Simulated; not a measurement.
# Ionisation potential and electron affinity of WSO (2H monolayer (Janus))

How far do hybrids and GW move each band edge of WSO (2H monolayer (Janus)) on an absolute scale?

Method: density functionals and G0W0, plane waves, PAW, Coulomb interaction cut off across the vacuum.

Report form: the programs' logs are mostly left out.

## 1. Set-up

The cell holds 3 atoms: 1 W, 1 O and 1 S. Cell: a = 3.005 Å, b = 3.005 Å, c = 28.800 Å, α = 90.0°, β = 90.0°, γ = 120.0°. Vacuum lies along c.

Structure file:

```cif
data_structure
_symmetry_space_group_name_H-M 'P 1'
_symmetry_Int_Tables_number 1
_cell_length_a 3.0054
_cell_length_b 3.0054
_cell_length_c 28.8000
_cell_angle_alpha 90.000
_cell_angle_beta 90.000
_cell_angle_gamma 120.000
_cell_volume 225.29
loop_
_atom_site_label
_atom_site_type_symbol
_atom_site_fract_x
_atom_site_fract_y
_atom_site_fract_z
_atom_site_occupancy
W1 W 0.33333 0.66667 0.50814 1
O2 O 0.66667 0.33333 0.54862 1
S3 S 0.66667 0.33333 0.45138 1
```

The structure was relaxed with PBE. The runs that relaxed it are not among those shown. Spin-orbit coupling is left out unless a step names it. The Coulomb interaction is cut off across the vacuum.

## 2. PBE, 9×9×1 mesh

The cheap functional maps the bands first; the places of the edges decide which points the dearer methods must see.

This step: DFT, PBE, plane waves, PAW; PAW set soft_1.

The input, input.yaml:

```yaml
crystal:
  lattice:
    - [3.0054232082, 0.0, 0.0]
    - [-1.5027116041, 2.6027728474, 0.0]
    - [0.0, 0.0, 28.8]
  atoms:
    - { symbol: W, position: [0.3333333333, 0.6666666667, 0.5081420806] }
    - { symbol: O, position: [0.6666666667, 0.3333333333, 0.5486219072] }
    - { symbol: S, position: [0.6666666667, 0.3333333333, 0.4513780928] }
  periodic: [true, true, false]
kpoints:
  mp_grid: { grid: [9, 9, 1] }
  band_path:
    path:
      - [0, 0, 0]
      - [0.5, 0, 0]
      - [0.3333333333333, 0.3333333333333, 0]
      - [0, 0, 0]
    npoints: 10
hamiltonian:
  xc: pbe
  pseudopotentials: { kind: paw, paw: { folder: soft_1 } }
scf:
  occupations: { method: fermi_dirac, width: 0.02 }
  n_extra_bands: 5
output:
  eigenvalues: true
  write_density: true
  write_potential: true
  elf: true
  volumetric_format: npy
```

Started as:

```bash
> dft run input.yaml --threads 4 --pin off --max-ram 17510MiB --backend cpu --events-out ev --progress --plain --runs-dir out
```

It took 2.7 s on 4 threads of Intel Xeon 6975P-C (Granite Rapids), shared host; peak memory 0.5 GiB.

Numbers from this step:

* filled bands: 13
* gap: 1.553 eV
* valence top at: Γ
* conduction bottom at: K
* least direct gap: 2.327 eV
* cell height: 28.80 Å
* thickness between outer atoms: 2.801 Å
* ionisation potential (top face): 6.420 eV
* electron affinity (top face): 4.867 eV

The gap is indirect, with the least direct gap 0.77 eV higher.

The planar mean of the electrostatic potential energy by height above the sheet's middle:

```
height above the sheet's middle (Å)  planar mean of the electrostatic potential energy (eV)
                                 -8                                                  -0.808
                                 -7                                                  -0.808
                                 -6                                                  -0.808
                                 -5                                                  -0.809
                                 -4                                                  -0.824
                                 -3                                                   -1.17
                                 -2                                                   -9.34
                                 -1                                                   -15.3
                                  0                                                   -22.2
                                  1                                                   -16.7
                                  2                                                   -2.71
                                  3                                                   0.737
                                  4                                                   0.805
                                  5                                                   0.808
                                  6                                                   0.808
                                  7                                                   0.808
                                  8                                                   0.808
```

## 3. r2SCAN, 9×9×1 mesh

r2SCAN sits between gradient functionals and hybrids in what it does to gaps, at little more than semilocal cost.

This step: DFT, r2SCAN, plane waves, PAW; PAW set soft_1.

input.yaml, the sections that differ from step 2:

```yaml
kpoints:
  mp_grid: { grid: [9, 9, 1] }
  band_path:
    path:
      - [0.0, 0.0, 0.0]
      - [0.5, 0.0, 0.0]
      - [0.3333333333, 0.3333333333, 0.0]
      - [0.05, 0.0, 0.0]
    npoints: 1
hamiltonian:
  xc: r2scan
  pseudopotentials: { kind: paw, paw: { folder: soft_1 } }
scf:
  occupations: { method: fixed }
  n_extra_bands: 5
# crystal, output: as in step 2
```

Run time: 3.9 s. Hardware: 4 threads; peak memory 0.9 GiB; 14 s of CPU time.

This step gave:

* gap: 1.660 eV
* valence top at: Γ
* conduction bottom at: K
* least direct gap: 2.538 eV
* cell height: 28.8 Å
* thickness between outer atoms: 2.801 Å
* ionisation potential (top face): 6.699 eV
* electron affinity (top face): 5.039 eV

The gap stands +0.11 eV against PBE.

## 4. HSE06, 6×6×1 mesh

The screened hybrid is the usual rung above semilocal functionals: a quarter of exact exchange, cut off beyond a few ångström.

This step: DFT, HSE06, plane waves, PAW; PAW set soft_1.

Changes to input.yaml since step 3:

```diff
@@ -11,3 +11,3 @@
 kpoints:
-  mp_grid: { grid: [9, 9, 1] }
+  mp_grid: { grid: [6, 6, 1] }
   band_path:
@@ -20,3 +20,3 @@
 hamiltonian:
-  xc: r2scan
+  xc: hse06
   pseudopotentials: { kind: paw, paw: { folder: soft_1 } }
@@ -25,2 +25,3 @@
   n_extra_bands: 5
+  convergence: { dr2_threshold: 1.0e-10 }
 output:
```

It took 26 s on 4 threads; peak memory 2.5 GiB; 92 s of CPU time.

Numbers from this step:

* gap: 2.139 eV
* valence top at: Γ
* conduction bottom at: K
* least direct gap: 3.117 eV
* ionisation potential (top face): 7.079 eV
* electron affinity (top face): 4.940 eV

The gap stands +0.59 eV against PBE.

## 5. PBE0, 6×6×1 mesh

PBE0 keeps its quarter of exact exchange at all distances, which suits crystals with ε∞ near 4 best.

This step: DFT, PBE0, plane waves, PAW; PAW set soft_1.

Changes to input.yaml since step 4:

```diff
@@ -20,3 +20,3 @@
 hamiltonian:
-  xc: hse06
+  xc: pbe0
   pseudopotentials: { kind: paw, paw: { folder: soft_1 } }
@@ -25,3 +25,2 @@
   n_extra_bands: 5
-  convergence: { dr2_threshold: 1.0e-10 }
 output:
```

Run time: 26 s. Hardware: 4 threads; peak memory 2.6 GiB; 92 s of CPU time.

Numbers from this step:

```
gap                             : 2.820 eV
valence top at                  : Γ
conduction bottom at            : K
least direct gap                : 3.819 eV
ionisation potential (top face) : 7.434 eV
electron affinity (top face)    : 4.614 eV
```

The gap stands +1.27 eV against PBE.

## 6. G0W0@PBE, 84 bands, 6×6×1 mesh

G0W0 replaces the xc potential by the self-energy, built once from these orbitals. Only a window of levels is corrected, while the sums run over the empty bands that the input names. This step takes PAW set soft_1 files.

This step: G0W0 on PBE, plane waves, PAW; PAW set soft_1.

The input, input.yaml:

```yaml
crystal:
  lattice:
    - [3.0054232082, 0.0, 0.0]
    - [-1.5027116041, 2.6027728474, 0.0]
    - [0.0, 0.0, 28.8]
  atoms:
    - { symbol: W, position: [0.3333333333, 0.6666666667, 0.5081420806] }
    - { symbol: O, position: [0.6666666667, 0.3333333333, 0.5486219072] }
    - { symbol: S, position: [0.6666666667, 0.3333333333, 0.4513780928] }
  periodic: [true, true, false]
kpoints:
  mp_grid: { grid: [6, 6, 1] }
hamiltonian:
  xc: pbe
  pseudopotentials: { kind: paw, paw: { folder: soft_1 } }
scf:
  occupations: { method: fixed }
gw:
  n_empty_bands: 71
  ecut_chi: 27.0
  qp_bands: [v2, c2]
  qp_kpoints: band_edges
  screening: { model: contour_deformation }
```

It took 6.7 s on 4 threads; peak memory 0.72 GiB; 23 s of CPU time.

This step gave:

```
bands summed                                 : 84
plane waves in the screening matrix          : 91
G0W0 gap on the mesh                         : 2.633 eV
k of the valence top                         : 0, 0, 0
k of the conduction bottom                   : 0.3333, 0.3333, 0
starting gap on the mesh                     : 1.553 eV
least direct G0W0 gap on the computed points : 3.456 eV
```

The gap on the mesh goes from 1.55 eV to 2.63 eV, a correction of +1.08 eV. Between the two edge states, bare exchange in place of the xc potential would open the gap by 5.83 eV, and correlation takes back 4.75 eV.

## 7. G0W0@PBE, 215 bands, 6×6×1 mesh

Another rung: the empty bands reach about as high as the screening cutoff, so the two stay in balance.

Changes to input.yaml since step 6:

```diff
@@ -18,4 +18,4 @@
 gw:
-  n_empty_bands: 71
-  ecut_chi: 27.0
+  n_empty_bands: 202
+  ecut_chi: 54.0
   qp_bands: [v2, c2]
```

Run time: 19 s. Hardware: 4 threads; peak memory 1.5 GiB.

Numbers from this step:

- bands summed: 215
- plane waves in the screening matrix: 197
- G0W0 gap on the mesh: 2.436 eV
- k of the valence top: 0, 0, 0
- k of the conduction bottom: 0.3333, 0.3333, 0
- starting gap on the mesh: 1.553 eV
- least direct G0W0 gap on the computed points: 3.375 eV

Against the run with 6×6×1 mesh, 71 empty bands, screening to 27 eV, PAW set soft_1 files, the gap moves by −0.20 eV.

## 8. G0W0@PBE, 449 bands, 6×6×1 mesh

Changes to input.yaml since step 7:

```diff
@@ -17,5 +17,6 @@
   occupations: { method: fixed }
+  convergence: { dr2_threshold: 1.0e-10 }
 gw:
-  n_empty_bands: 202
-  ecut_chi: 54.0
+  n_empty_bands: 436
+  ecut_chi: 90.0
   qp_bands: [v2, c2]
```

It took 93 s on 4 threads; peak memory 3.5 GiB; 5.4 min of CPU time.

This step gave:

* bands summed: 449
* plane waves in the screening matrix: 447
* G0W0 gap on the mesh: 2.393 eV
* k of the valence top: 0, 0, 0
* k of the conduction bottom: 0.3333, 0.3333, 0
* starting gap on the mesh: 1.553 eV
* least direct G0W0 gap on the computed points: 3.358 eV

Against the run with 6×6×1 mesh, 202 empty bands, screening to 54 eV, PAW set soft_1 files, the gap moves by −0.04 eV.

## 9. G0W0@PBE, 815 bands, 6×6×1 mesh

Changes to input.yaml since step 8:

```diff
@@ -17,6 +17,5 @@
   occupations: { method: fixed }
-  convergence: { dr2_threshold: 1.0e-10 }
 gw:
-  n_empty_bands: 436
-  ecut_chi: 90.0
+  n_empty_bands: 802
+  ecut_chi: 135.0
   qp_bands: [v2, c2]
```

Run time: 5.3 min. Hardware: 4 threads; peak memory 7.7 GiB; 20 min of CPU time.

This step gave:

```yaml
bands_summed: 815
plane_waves_in_the_screening_matrix: 769
g0w0_gap_on_the_mesh: 2.406 eV
k_of_the_valence_top: 0, 0, 0
k_of_the_conduction_bottom: 0.3333, 0.3333, 0
starting_gap_on_the_mesh: 1.553 eV
least_direct_g0w0_gap_on_the_computed_points: 3.364 eV
```

Against the run with 6×6×1 mesh, 436 empty bands, screening to 90 eV, PAW set soft_1 files, the gap moves by +0.013 eV.

## 10. Edges on one scale

Energies in eV below the vacuum level of the top face. Times are wall times on 4 threads of Intel Xeon 6975P-C (Granite Rapids), shared host, good to a factor of about two.

```
              level   mesh  ionisation potential  electron affinity  difference     time
                PBE  9×9×1                  6.42               4.87        1.55    2.7 s
             r2SCAN  9×9×1                  6.70               5.04        1.66    3.9 s
              HSE06  6×6×1                  7.08               4.94        2.14     26 s
               PBE0  6×6×1                  7.43               4.61        2.82     26 s
 G0W0@PBE, 84 bands  6×6×1                  6.23               3.59        2.63    6.7 s
G0W0@PBE, 215 bands  6×6×1                  6.42               3.98        2.44     19 s
G0W0@PBE, 449 bands  6×6×1                  6.62               4.23        2.39     93 s
G0W0@PBE, 815 bands  6×6×1                  6.79               4.39        2.41  5.3 min
```

## 11. What came out

```yaml
pbe: IP 6.42 eV, EA 4.87 eV
r2scan: IP 6.70 eV, EA 5.04 eV
hse06: IP 7.08 eV, EA 4.94 eV
pbe0: IP 7.43 eV, EA 4.61 eV
g0w0_pbe_815_bands_short_of_the_band_limit: IP 6.79 eV, EA 4.39 eV
estimated_g0w0_limit: IP 7.00 eV, EA 4.58 eV
known_limits: not at the basis limit; coarse mesh for a sheet; no spin-orbit coupling
```

From 84 to 815 bands the ionisation potential grows by +0.56 eV while the gap changes by −0.23 eV. A line in one over the bands estimates limits of 7.00 eV and 4.58 eV; the pair below gives 6.81 eV for the first, so the estimate is still climbing and is likely low. Against PBE, G0W0 at that limit moves the valence edge by −0.58 eV and the conduction edge by +0.29 eV. The sheet has a dipole: the vacuum levels of its two faces differ (by 1.62 eV in one of the runs), so the bottom face's values shift. Absolute G0W0 levels, the valence edge above all, usually converge more slowly with bands than the gap, and all values hold for this one mesh. The mesh in the plane is coarse for a sheet; gap and any exciton binding can still move on denser ones. The many-body steps are scalar-relativistic: spin-orbit coupling is not in them.

[Paths, hosts, dates, memory and timing lines, banners, echoed tables and standing remarks are left out of the program output.]

[Logs are printed without paths, hosts, clocks, repeated set-up lines and the standing remarks that a program may print on its own settings, such as how far it seeks lower states.]

[Runs of the session that timed out or met a known fault of the program may be left out.]

[Cells called generated may have been cut or substituted from an entry of the Crystallography Open Database or the Materials Project.]

[Hosts, paths, dates, database ids (printed as entryN), source tags and the programs' standing remarks are cut or masked in the printed files.]
